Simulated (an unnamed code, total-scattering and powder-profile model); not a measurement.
# ZnS₃: G(r) from the structure

Space group P-42_1m (no. 113), a = 6.5303 Å, c = 4.2866 Å.

```
site  atom       x       y       z
  2a    Zn       0       0       0
  4e     S  0.1829  0.6829  0.9078
  2c     S       0     1/2  0.1857
```

The structure is made up (other elements in a known structure type) and was relaxed with DFT (r2SCAN) in that symmetry; it need not be stable.

Simulated PDF in the usual small-box form: Gaussian pair peaks weighted by bi bj/⟨b⟩² (atomic numbers for X-rays), the baseline −4πρ₀r, resolution damping and a Fourier cut at Qmax. Settings: neutron weights, Uiso Zn 0.0128, S 0.0162 Å², Qmax 27 Å⁻¹, Qdamp 0.03 Å⁻¹, Qbroad 0.017 Å⁻¹, δ₂ 0 Å², r up to 10.0 Å.

Q: Where are the maxima of G(r), and which pairs make the first ones?

| maximum (Å) | G (Å⁻²) | heaviest pairs near it |
| --- | --- | --- |
| 2.40 | 1.3 | Zn–S 2.423 Å, 4 per Zn on average |
| 3.39 | 1.2 | Zn–S 3.361 Å, 4 per Zn on average; S–S 3.472 Å, 2.7 per S on average |

Weights bi bj/⟨b⟩² an atom pair: Zn–Zn 2.55, Zn–S 1.28, S–S 0.64.

Further pairs under 3.3 Å, not among the heaviest above: S–S 2.067 Å, 1.3 per S; S–S 2.956 Å, 1.3 per S.

Maxima of clear prominence from the shortest distance on, r in Å (G in Å⁻²): 2.40 (1.3), 3.39 (1.2), 4.67 (3.2), 6.34 (1.9), 7.91 (1.3).

Measured cost: 37 s on 4 threads of AMD EPYC 9B45 (Zen 5), shared host (unnamed code, cell relaxation, r2SCAN, ZnS3, 8 atoms, k-mesh 4×4×7, cutoff 500 eV).

[Logs are printed without paths, hosts, clocks, repeated set-up lines and the standing remarks that a program may print on its own settings, such as how far it seeks lower states.]

[A formula made up here can match a known compound.]
